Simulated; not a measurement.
**What other settings do to the phonons of Sn2TeO (built on the sites of a database entry of SnO)**

Aim: a phonon run on Sn2TeO (built on the sites of a database entry of SnO) at the usual settings, then tests of other inputs against it.

Calculated with an electronic-structure code; DFT PBEsol, scalar-relativistic, plane waves, PAW.

The structure was built from a prototype and need not be the compound's stable phase.

### 1. The structure

The structure is tetragonal, space group P-4m2 (No. 115). Conventional cell: a = 4.655 Å, b = 4.655 Å, c = 4.497 Å, α = 90.00°, β = 90.00°, γ = 90.00°. Nearest to Sn lie 2 Te at 2.77 Å and 2 O at 2.77 Å. Nearest to O lie 4 Sn at 2.77 Å. Te has 4 Sn at 2.77 Å nearest. Farther neighbours and most contacts between anions are not listed.

### 2. Modes at Γ

The cell comes from relaxations at this level that are not shown. The zone centre comes first: it holds the modes that light can see, as far as symmetry allows. No field response is asked, since the mesh shows no gap.

The input, input.yaml:

```yaml
crystal:
  lattice:
    - [4.6545958854, 0.0, 0.0]
    - [0.0, 4.6545958854, 0.0]
    - [0.0, 0.0, 4.4974265172]
  atoms:
    - { symbol: Sn, position: [0.5, 0.0, 0.3328754615] }
    - { symbol: Sn, position: [0.0, 0.5, 0.6671245385] }
    - { symbol: O, position: [0.0, 0.0, 0.0] }
    - { symbol: Te, position: [0.5, 0.5, 0.0] }
kpoints:
  mp_grid: { grid: [12, 12, 12] }
hamiltonian:
  xc: pbesol
scf:
  occupations: { method: methfessel_paxton, width: 0.2 }
output:
  eigenvalues: true
phonons:
  method: dfpt
```

Started as:

```
dft run input.yaml --threads 4 --pin off --max-ram 14336MiB --backend cpu --events-out ev --progress --plain --runs-dir out
```

Numbers of over 12 decimals in the logs are rounded to 6 here.

What it wrote:

```text
zone centre: on kpoints.mp_grid the ground state, and the responses unless they are solved on pairs of k-points, stand on 343 of the mesh's 1728 k-points, reduced under 4 symmetry operations, with k and −k counted as one. Each operation leaves every solved displacement unchanged or reverses it
Engine: dft, aarch64-unknown-linux-gnu
Pseudopotentials: kind: paw
Pseudopotential: Sn, paw, valence charge 14, recommended cutoff 420 eV (normal), Sn.paw
Pseudopotential: O, paw, valence charge 6, recommended cutoff 420 eV (normal), O.paw
Pseudopotential: Te, paw, valence charge 16, recommended cutoff 420 eV (normal), Te.paw
Functional definition: PBEsol
  exchange = pbesol_x
  correlation = pbesol_c
Crystal: 4 atoms, lattice volume = 97.438 Å³
Basis set: ecut = 420 eV, 1895 PW (Γ), exchange–correlation on 64×64×64 points (8 copies of the dense FFT grid, shifted against one another)
Bands: 30, of which v1, the nominal top of the filled ones, is band 25 counted from 1 (24 counted from 0)
Symmetry: 8 space group operations
k-points: 343 of 1728 (irreducible under 4 space group operations, time reversal used)
Non-local potential: Sn, projectors of the file, l = 0: 2, l = 1: 2, l = 2: 2, l = 3: 2
Non-local potential: O, projectors of the file, l = 0: 2, l = 1: 2, l = 2: 1
Non-local potential: Te, projectors of the file, l = 0: 2, l = 1: 2, l = 2: 2, l = 3: 2
PAW form: soft (Blöchl's): semilocal exchange-correlation on the pseudo side does not see the compensation charge
PAW frozen core: Sn, regenerated for the run's functional, and the local potential with it (the file was generated under x = pbe(κ = 0.804, μ = 0.219515), c = pbe(β = 0.066725))
PAW frozen core: O, regenerated for the run's functional, and the local potential with it (the file was generated under x = pbe(κ = 0.804, μ = 0.219515), c = pbe(β = 0.066725))
PAW frozen core: Te, regenerated for the run's functional, and the local potential with it (the file was generated under x = pbe(κ = 0.804, μ = 0.219515), c = pbe(β = 0.066725))
PAW one-centre angular grid: Sn, 590 points (default); XC on 64 Gauss nodes
PAW one-centre angular grid: O, 110 points (default); XC on 64 Gauss nodes
PAW one-centre angular grid: Te, 590 points (default); XC on 64 Gauss nodes
Initial density: superposition of atomic densities (neutral atoms: chi_scale 0, normalization atom), corrected by the library's trained network
Initial wavefunctions: pseudopotential atomic-orbital guess
Functional: x = pbesol(κ = 0.804, μ = 0.123457), c = pbesol(β = 0.046)
SCF iter   1: F=—  HF=-19359.391617 eV  |F-HF|=—  |Δ(HF+E_count)|=         —  Δρ=1.04e-2  dr2=1.10e-1  ethr=1.77e-3  ⟨swp⟩=6.6  Hψ=45886  notcnv=0
preconditioner: auto → Kerker (q_TF=auto, 2.441 Å⁻¹)  [metal: Δε(μ)=0.094 eV  Ē_g=16.268 eV  σ=0.200 eV  W_gap=0.39  n_scr=26 (ndim 8)  ℏωp=23.8 eV  f_vac=0.000  D(μ)=0.61/eV (n_scr^D=0)]
SCF iter   2: F=—  HF=-19359.375979 eV  |F-HF|=—  |Δ(HF+E_count)|=   1.56e-2  S|Δr|=    0.00e0  Δρ=4.85e-3  dr2=2.62e-2  ethr=2.19e-4  ⟨swp⟩=1.0  Hψ=13034  notcnv=0
SCF iter   3: F=—  HF=-19359.372244 eV  |F-HF|=—  |Δ(HF+E_count)|=   3.73e-3  S|Δr|=    0.00e0  Δρ=6.53e-4  dr2=6.36e-4  ethr=5.23e-5  ⟨swp⟩=2.1  Hψ=12430  notcnv=0
SCF iter   4: F=—  HF=-19359.372135 eV  |F-HF|=—  |Δ(HF+E_count)|=   1.09e-4  S|Δr|=    0.00e0  Δρ=3.45e-4  dr2=1.38e-4  ethr=1.27e-6  ⟨swp⟩=2.0  Hψ=18538  notcnv=0
SCF iter   5: F=—  HF=-19359.372068 eV  |F-HF|=—  |Δ(HF+E_count)|=   6.75e-5  S|Δr|=    0.00e0  Δρ=1.10e-4  dr2=2.85e-5  ethr=2.75e-7  ⟨swp⟩=2.1  Hψ=16783  notcnv=0
SCF iter   6: F=—  HF=-19359.372061 eV  |F-HF|=—  |Δ(HF+E_count)|=   6.34e-6  S|Δr|=    0.00e0  Δρ=4.90e-5  dr2=4.51e-6  ethr=5.69e-8  ⟨swp⟩=3.0  Hψ=18874  notcnv=0
SCF iter   7: F=—  HF=-19359.372061 eV  |F-HF|=—  |Δ(HF+E_count)|=   2.77e-7  S|Δr|=    0.00e0  Δρ=9.10e-6  dr2=1.62e-7  ethr=9.02e-9  ⟨swp⟩=2.2  Hψ=17897  notcnv=0
SCF iter   8: F=—  HF=-19359.372061 eV  |F-HF|=—  |Δ(HF+E_count)|=   4.01e-8  S|Δr|=    0.00e0  Δρ=5.17e-6  dr2=3.42e-8  ethr=3.24e-10  ⟨swp⟩=2.0  Hψ=18639  notcnv=0
SCF iter   9: F=—  HF=-19359.372061 eV  |F-HF|=—  |Δ(HF+E_count)|=   1.07e-8  S|Δr|=    0.00e0  Δρ=1.56e-6  dr2=3.71e-9  ethr=6.85e-11  ⟨swp⟩=2.0  Hψ=16937  notcnv=0
SCF iter  10: F=—  HF=-19359.372061 eV  |F-HF|=—  |Δ(HF+E_count)|=  1.02e-10  S|Δr|=    0.00e0  Δρ=3.96e-7  dr2=3.56e-10  ethr=7.43e-12  ⟨swp⟩=2.9  Hψ=17009  notcnv=0
SCF iter  11: F=—  HF=-19359.372061 eV  |F-HF|=—  |Δ(HF+E_count)|=  2.91e-11  S|Δr|=    0.00e0  Δρ=1.05e-7  dr2=1.64e-11  ethr=1.00e-12  ⟨swp⟩=2.0  Hψ=12055  notcnv=0
SCF iter  12: F=-19359.372061 eV  HF=-19359.372061 eV  |F-HF|=0.00e0  |Δ(HF+E_count)|=    0.00e0  S|Δr|=    0.00e0  Δρ=4.46e-8  dr2=2.69e-12  ethr=1.00e-12  ⟨swp⟩=9.8  Hψ=53671  notcnv=0
SCF 1 converged in 12 iterations: F = -19359.372061 eV  dr2 = 2.69e-12
  greatest PAW one-centre occupation: 0.998 electrons in one spin orbital (limit 2), on the Te atom at site 3 (counted from 0), in its partial waves of l = 2
DFPT response loops at Γ: preconditioner auto → Kerker (q_TF=auto, 2.441 Å⁻¹) (partly filled bands, converged f_vac=0.000); β = 1.00, the filter's whole step (`scf.mixing.beta` (0.50) is not read by the response loops under this deck's `scf.mixing.preconditioner`; to damp them name `kerker` or `kerker_dos`, under which they read `scf.mixing.beta`, and type it under 1.00, their step now; both keys bind the ground state too); Broyden in place of MSR1
SCF converged after 12 iterations
Stability not checked: this state was not tested for a lower state beside it, because cold or Methfessel-Paxton smearing, or corrected tetrahedra, fill the levels in a way that the test cannot read (fill_not_monotonic; see scf.lower_state_search)
Free energy (F): -19359.372061 eV
Harris-Foulkes:  -19359.372061 eV  (|F-HF|=0.00e0)
Internal energy: -19359.376616 eV  (E = F + TS)
E sigma→0 (E₀):  -19359.373200 eV
Entropy (-TS):   0.004556 eV (1.139 meV/atom)
Fermi energy:    8.970285 eV
--- Per-component energies (eV) ---
  E_band       = -456.270792
  E_kinetic    = 723.707482
  E_local      = -3376.864077  (includes V_loc(G=0)·N_el)
  E_nonlocal   = -320.781280
  E_hartree    = 2012.924972
  E_xc         = -954.785947
  E_vxc        = -391.022815  (∫ρ·V_xc dr)
  E_paw        = -12861.945991  (= ΣΔE_a)
  E_vpaw       = -1117.162081  (= ΣTr[D̂ρ^β])
  E_aug_tail   = 0.002076  (compensation charges beyond the density's cutoff)
  E_ewald      = -4582.613634
  E_core_change = 0.979783  (= ΣΔE_core)
  E_smearing   = 0.004556  (= −TS)
  E_closure    = -0.000000  (closes the sum)
  Σ components = -19359.372061   (vs F -19359.372061, Δ=0.00e0)
--- Band table (eV; the first three rows and the last of 343) ---
  k-point 0: bands = [... 21 lower, 7.3994, 7.9155, 7.9461, 7.9461, 10.4133, 12.0360, 12.0360, 12.6785, ... 1 higher]
  k-point 1: bands = [... 21 lower, 7.4970, 7.8641, 7.9458, 7.9458, 10.3804, 11.6765, 11.6765, 12.4861, ... 1 higher]
  k-point 2: bands = [... 21 lower, 7.7328, 7.7752, 7.9404, 7.9404, 10.1913, 11.0190, 11.0190, 12.1563, ... 1 higher]
  k-point 342: bands = [... 21 lower, 5.3740, 5.7812, 8.7453, 8.7453, 10.6810, 12.0878, 14.7003, 15.0211, ... 1 higher]
--- Phonons (Γ-DFPT): 7 representative perturbations + reference, on 343 of 1728 k-points (Σ response iterations 21) ---
  k mesh reduced under 4 symmetry operations, with k and −k counted as one. Each operation leaves every solved displacement unchanged or reverses it
  ASR residual: 1.157e-5 → 0.000e0 eV/Å²; symmetrization residual: 1.111e-5 eV/Å²
  ASR residual per site (eV/Å²): 1.16e-5 1.16e-5 9.56e-6 4.90e-6
  Γ frequencies (cm⁻¹): -174.34 -174.34 -62.41 0.00 0.00 0.00 66.10 66.10 110.13 170.98 190.64 190.64
  non-analytic LO–TO correction: not included (Born effective charges unavailable; polar crystals: no LO–TO splitting at Γ)
```

Run time: 3.6 min. Hardware: 4 threads of Arm Neoverse V1, shared host; peak memory 3.3 GiB; 13 min of CPU time.

Numbers from this step:

| Property | Result |
| --- | --- |
| volume per atom | 24.36 Å³ |
| gap on the k-mesh | 0 eV |
| sum-rule residual before enforcement | 1.16e-5 eV/Å² |
| point group | -42m |
| highest optical mode at the zone centre (no LO-TO term) | 190.6 cm⁻¹ |
| lowest optical zone-centre mode | -174.3 cm⁻¹ |

Patterns of degenerate modes are one choice out of their space. Modes at Γ, with each element's share of the kinetic energy (negative means imaginary):

| mode | frequency (cm⁻¹) | symmetry | Sn % | O % | Te % |
| --- | --- | --- | --- | --- | --- |
| 1 | -174.3 | E | 38 | 60 | 2 |
| 2 | -174.3 | E | 38 | 60 | 2 |
| 3 | -62.4 | B2 | 7 | 93 | 0 |
| 4 | 0.0 | acoustic | 62 | 4 | 33 |
| 5 | 0.0 | acoustic | 62 | 4 | 33 |
| 6 | 0.0 | acoustic | 62 | 4 | 33 |
| 7 | 66.1 | E | 39 | 35 | 25 |
| 8 | 66.1 | E | 39 | 35 | 25 |
| 9 | 110.1 | A1 | 100 | 0 | 0 |
| 10 | 171.0 | B2 | 31 | 3 | 66 |
| 11 | 190.6 | E | 60 | 1 | 39 |
| 12 | 190.6 | E | 60 | 1 | 39 |

Displacements in mode 2 (-174.3 cm⁻¹), the largest set to 1:
```
Sn1  0.00  0.07  0.00
Sn2  0.00 -0.28  0.00
O3   0.00  1.00  0.00
Te4  0.00  0.07  0.00
```

Displacements in mode 11 (190.6 cm⁻¹), the largest set to 1:
```
Sn1  0.00  1.00  0.00
Sn2  0.00 -0.11  0.00
O3   0.00 -0.35  0.00
Te4  0.00 -0.78  0.00
```

Before it was imposed, the acoustic sum rule was missed by 1.2e-5 eV/Å². Small misses are needed for a sound result but don't prove that mesh and cutoff are converged. The lowest optical mode is imaginary, 174.3i cm⁻¹, so the energy falls along it.

### 3. Phonons on a q mesh

Stability and thermal properties need the whole zone. Linear response on a 2×2×2 q mesh gives force constants as far as a supercell of that size would.

Edit input.yaml of step 2 so:

```diff
@@ -20 +20,9 @@
   method: dfpt
+  qmesh: [2, 2, 2]
+  temperatures: { t_max: 1000, t_step: 50 }
+  qpath:
+    path:
+      - [[0.0, 0.0, 0.0], [0.0, 0.5, 0.0], [0.5, 0.5, 0.0], [0.0, 0.0, 0.0], [0.0, 0.0, 0.5], [0.0, 0.5, 0.5], [0.5, 0.5, 0.5], [0.0, 0.0, 0.5]]
+      - [[0.0, 0.5, 0.0], [0.0, 0.5, 0.5]]
+      - [[0.5, 0.5, 0.0], [0.5, 0.5, 0.5]]
+    npoints: 10
```

What it wrote:

```text
Warning: phonons: the dynamical matrix that this run interpolates holds no multipole term above the dipole-dipole one, and a site of this crystal is no centre of inversion, so its interpolated transverse optical and acoustic branches and sound speeds can stay off near Gamma, and the density of states and the thermodynamics with them. What a run solves at a wave vector of phonons.qpoints, Gamma apart, where the deck admits one, is free of this, and under fd what a larger phonons.supercell samples
[...]
Crystal: 4 atoms, lattice volume = 97.438 Å³
Basis set: ecut = 420 eV, 1895 PW (Γ), exchange–correlation on 64×64×64 points (8 copies of the dense FFT grid, shifted against one another)
Bands: 30, of which v1, the nominal top of the filled ones, is band 25 counted from 1 (24 counted from 0)
Symmetry: 8 space group operations
k-points: 196 of 1728 (time reversal used)
[...]
SCF iter   1: F=—  HF=-19359.391610 eV  |F-HF|=—  |Δ(HF+E_count)|=         —  Δρ=1.04e-2  dr2=1.10e-1  ethr=1.77e-3  ⟨swp⟩=6.6  Hψ=26283  notcnv=0
[...]
SCF iter  12: F=-19359.372061 eV  HF=-19359.372061 eV  |F-HF|=3.64e-12  |Δ(HF+E_count)|=  3.64e-12  S|Δr|=    0.00e0  Δρ=4.52e-8  dr2=2.76e-12  ethr=1.00e-12  ⟨swp⟩=9.7  Hψ=30595  notcnv=0
SCF 1 converged in 12 iterations: F = -19359.372061 eV  dr2 = 2.76e-12
[...]
iter 1 solved again at ethr=3.18e-7 eV; its pass at ethr=3.10e-3 eV (dr2=1.59e-4 eV) is discarded
SCF iter   1: F=—  HF=-19359.372060 eV  |F-HF|=—  |Δ(HF+E_count)|=         —  Δρ=1.15e-6  dr2=1.98e-9  ethr=3.18e-7  ⟨swp⟩=3.1  Hψ=43374  notcnv=0
eigensolver tolerance schedule: the retry pair's looser diagonalisation over-reported the residual by 80358.98 of it (diagonalisation noise at an unbounded share of the residual, at the tolerance the schedule requests for it); recorded, not acted on — ethr = c·dr2/N_el stays at c = 1.0e-1
[...]
SCF iter   2: F=—  HF=-19359.372061 eV  |F-HF|=—  |Δ(HF+E_count)|=   1.25e-6  S|Δr|=    0.00e0  Δρ=4.09e-7  dr2=1.96e-10  ethr=3.96e-12  ⟨swp⟩=4.1  Hψ=17148  notcnv=0
[...]
SCF iter   6: F=-19359.372061 eV  HF=-19359.372061 eV  |F-HF|=1.09e-11  |Δ(HF+E_count)|=  1.09e-11  S|Δr|=    0.00e0  Δρ=6.88e-8  dr2=7.04e-12  ethr=1.00e-12  ⟨swp⟩=3.2  Hψ=10865  notcnv=0
SCF 2 converged in 6 iterations: F = -19359.372061 eV  dr2 = 7.04e-12
phonons: the bands overlap, so this run is a metal and interpolates without the dipole-dipole term. If the crystal is really an insulator or semiconductor, its LO-TO splitting is missing
NSCF: frozen V_eff on 196 k-points
[...]
DFPT response loops at q = (0, 0, 0) (fractional): preconditioner auto → Kerker (q_TF=auto, 2.441 Å⁻¹) (partly filled bands, converged f_vac=0.000); β = 1.00, the filter's whole step (`scf.mixing.beta` (0.50) is not read by the response loops under this deck's `scf.mixing.preconditioner`; to damp them name `kerker` or `kerker_dos`, under which they read `scf.mixing.beta`, and type it under 1.00, their step now; both keys bind the ground state too); Broyden in place of MSR1
[...]
SCF converged after 12 iterations
[...]
Free energy (F): -19359.372061 eV
[...]
Internal energy: -19359.376616 eV  (E = F + TS)
E sigma→0 (E₀):  -19359.373200 eV
Entropy (-TS):   0.004556 eV (1.139 meV/atom)
Fermi energy:    8.970285 eV
[...]
--- Band table (eV; the first three rows and the last of 196) ---
  k-point 0: bands = [... 21 lower, 7.3994, 7.9155, 7.9461, 7.9461, 10.4133, 12.0360, 12.0360, 12.6785, ... 1 higher]
  k-point 1: bands = [... 21 lower, 7.4970, 7.8641, 7.9458, 7.9458, 10.3804, 11.6765, 11.6765, 12.4861, ... 1 higher]
  k-point 2: bands = [... 21 lower, 7.7328, 7.7752, 7.9404, 7.9404, 10.1913, 11.0190, 11.0190, 12.1563, ... 1 higher]
  k-point 195: bands = [... 21 lower, 5.3740, 5.7812, 8.7453, 8.7453, 10.6810, 12.0878, 14.7003, 15.0211, ... 1 higher]
--- Phonons (Γ-DFPT): 7 representative perturbations + reference (Σ response iterations 21) ---
  ASR residual: 1.254e-5 → 0.000e0 eV/Å²; symmetrization residual: 1.093e-5 eV/Å²
  ASR residual per site (eV/Å²): 1.25e-5 1.25e-5 8.97e-6 5.03e-6
[...]
--- Phonons (arbitrary-q DFPT): 6 irreducible q on the 2×2×2 mesh ---
  q = [0.0000, 0.0000, 0.0000] (star 1, of the zone-centre solve; hermiticity 2.37e-6, symmetrization 4.89e-12): -174.34 -174.34 -62.41 -0.00 -0.00 0.00 66.10 66.10 110.13 170.98 190.64 190.64
  q = [0.0000, 0.0000, -0.5000] (star 1, 7 solved perturbations in 2107 linear systems a pass and spin channel, the states on 343 of 1728 k-point pairs; hermiticity 8.08e-6, symmetrization 2.99e-7): -166.56 -166.56 35.94 35.94 48.31 78.76 87.64 87.64 119.64 176.51 193.61 193.61
  q = [0.0000, -0.5000, 0.0000] (star 2, 12 solved perturbations on 343 of 1728 k-point pairs; hermiticity 1.08e-6, symmetrization 3.09e-8): -145.94 -141.28 -42.28 -20.87 22.64 59.53 77.64 105.08 165.64 168.94 195.25 208.18
[...]
sum rule: each row above includes the acoustic sum rule's correction from the zone centre's row sums; it moved no ω² by more than (0.39 cm⁻¹)²
  mesh force constants: q→R imaginary residual 1.23e-17; ASR residual 1.254e-5 → 0.000e0 eV/Å²; symmetrization residual 5.329e-15 eV/Å²
  interpolated dispersion: 93 rows × 12 modes
  density of states and harmonic sums: on the 14×14×14 q-mesh, interpolated from the force constants of a 2×2×2 supercell (no non-analytic term)
  largest difference from the sums on the solved wave vectors: F 5.53e-2 eV, S 6.49e-5 and C_V 9.73e-6 eV/K
  zero-point energy: 0.059527 eV/cell   skipped modes (ω ≤ 0): 1146, of them read as no rigid motion or as one in doubt: 1143 (4.012e0 modes/cell left out, lowest -219.18 cm⁻¹)   left out of the sums: 3.34e-1 of the cell's modes: C_V's classical limit lies that fraction below 3 k_B per atom; for a crystal, a wire or a layer, F and S can be off by more, and a phonons.interpolated_qmesh denser along its periods is the remedy for the sampling
```

Run time: 21 min. Hardware: 4 threads; peak memory 2.7 GiB; 82 min of CPU time.

Numbers from this step:

- sum-rule residual before enforcement: 1.25e-5 eV/Å²
- lowest frequency on the path: -219.2 cm⁻¹
- highest frequency on the path or at a solved wavevector: 208.2 cm⁻¹
- lowest mode on the q mesh (acoustic modes at Γ apart): -219.2 cm⁻¹

Frequencies (cm⁻¹) solved at each irreducible wavevector; negative means imaginary. Frequencies by wavevector, by row:

```
q in reciprocal lattice units  star  mode 1  mode 2  mode 3  mode 4  mode 10  mode 11  mode 12
                        0 0 0     1  -174.3  -174.3   -62.4       0      171    190.6    190.6
                     0 0 -0.5     1  -166.6  -166.6    35.9    35.9    176.5    193.6    193.6
                     0 -0.5 0     2  -145.9  -141.3   -42.3   -20.9    168.9    195.2    208.2
                  0 -0.5 -0.5     2  -160.1  -140.5   -80.8   -23.3    179.9    190.9    194.6
                  -0.5 -0.5 0     1    -202  -164.7  -164.7   -53.1    165.5    165.7    190.4
               -0.5 -0.5 -0.5     1  -219.2  -181.4  -181.4   -57.6    162.9    162.9    197.8
```

Symmetry leaves 6 wavevectors to solve. The lowest mode among them, the acoustic zeros apart, lies at q = (-0.5, -0.5, -0.5) and is imaginary, 219.2i cm⁻¹, so the energy falls along it.

[end of part 1 of 2]

[Logs are printed without paths, hosts, clocks, repeated set-up lines and the standing remarks that a program may print on its own settings, such as how far it seeks lower states.]

[Hosts, paths, dates, database ids (printed as entryN), source tags and the programs' standing remarks are cut or masked in the printed files.]
